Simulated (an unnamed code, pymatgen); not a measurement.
# What does AlZnSi look like in a diffractometer?

Space group P-6m2 (no. 187), a = 4.4047 Å, c = 2.8445 Å.

```csv
site,atom,x,y,z
1a,Zn,0,0,0
1d,Si,1/3,2/3,1/2
1f,Al,2/3,1/3,1/2
```

A made-up structure: cell and coordinates come from a PBEsol relaxation of a made-up starting structure.

Predict the lines for neutrons of λ = 1.225 Å, 5° to 70° (lines of intensity 0.1 or more), with isotropic B of 0.24 Å² (Zn), 0.29 Å² (Si) and 0.36 Å² (Al).

```tsv
2θ (°)	d (Å)	I	hkl
18.480	3.8145	6.0	100
24.869	2.8445	1.0	001
31.162	2.2803	100.0	101
32.295	2.2023	91.1	110
37.464	1.9073	1.6	200
41.186	1.7414	2.3	111
45.492	1.5841	49.0	201
50.280	1.4418	1.9	210
51.018	1.4223	12.9	002
54.724	1.3326	1.6	102
56.886	1.2860	65.9	211
57.594	1.2715	31.4	300
61.681	1.1948	55.9	112
63.693	1.1608	1.0	301
64.988	1.1402	1.2	202
67.591	1.1012	24.1	220
```

The strongest lines are 101 at 31.16°, 110 at 32.30° and 211 at 56.89°. Calculated with pymatgen: kinematic powder neutron diffraction, constant wavelength, bound coherent scattering lengths of natural elements, Lorentz factor 1/(sin² θ cos θ), nuclear scattering alone.

Intensity goes as |F|² × multiplicity × Lorentz factor, with F = Σ b exp(−B s²) × Σ exp 2πi(hx + ky + lz) over the elements, s = sin θ/λ (b in fm):

| hkl | s (Å⁻¹) | Zn: b·T × phase sum | Si: b·T × phase sum | Al: b·T × phase sum | abs F | m | L | I |
| --- | --- | --- | --- | --- | --- | --- | --- | --- |
| 101 | 0.219 | 5.61 × (1.00) | 4.09 × (0.50-0.87i) | 3.39 × (0.50+0.87i) | 9.4 | 12 | 14.4 | 100.0 |
| 300 | 0.393 | 5.47 × (1.00) | 3.97 × (1.00) | 3.26 × (1.00) | 12.7 | 6 | 4.9 | 31.4 |
| 110 | 0.227 | 5.61 × (1.00) | 4.09 × (1.00) | 3.39 × (1.00) | 13.1 | 6 | 13.5 | 91.1 |

For 101, |F| is 72 % of what all atoms in phase would give; for 101 it is 72 %.

What the underlying runs cost (AlZnSi), all on 4 threads of Arm Neoverse N1, shared host:

| program | run | level | atoms | k-mesh | cutoff | wall time |
| --- | --- | --- | --- | --- | --- | --- |
| pymatgen | neutron powder pattern | – | – | – | – | 2 s |
| unnamed code | cell relaxation | PBEsol | 3 | 9×9×7 | 420 eV | 25 s |

[Logs are printed without paths, hosts, clocks, repeated set-up lines and the standing remarks that a program may print on its own settings, such as how far it seeks lower states.]

[A formula made up here can match a known compound.]
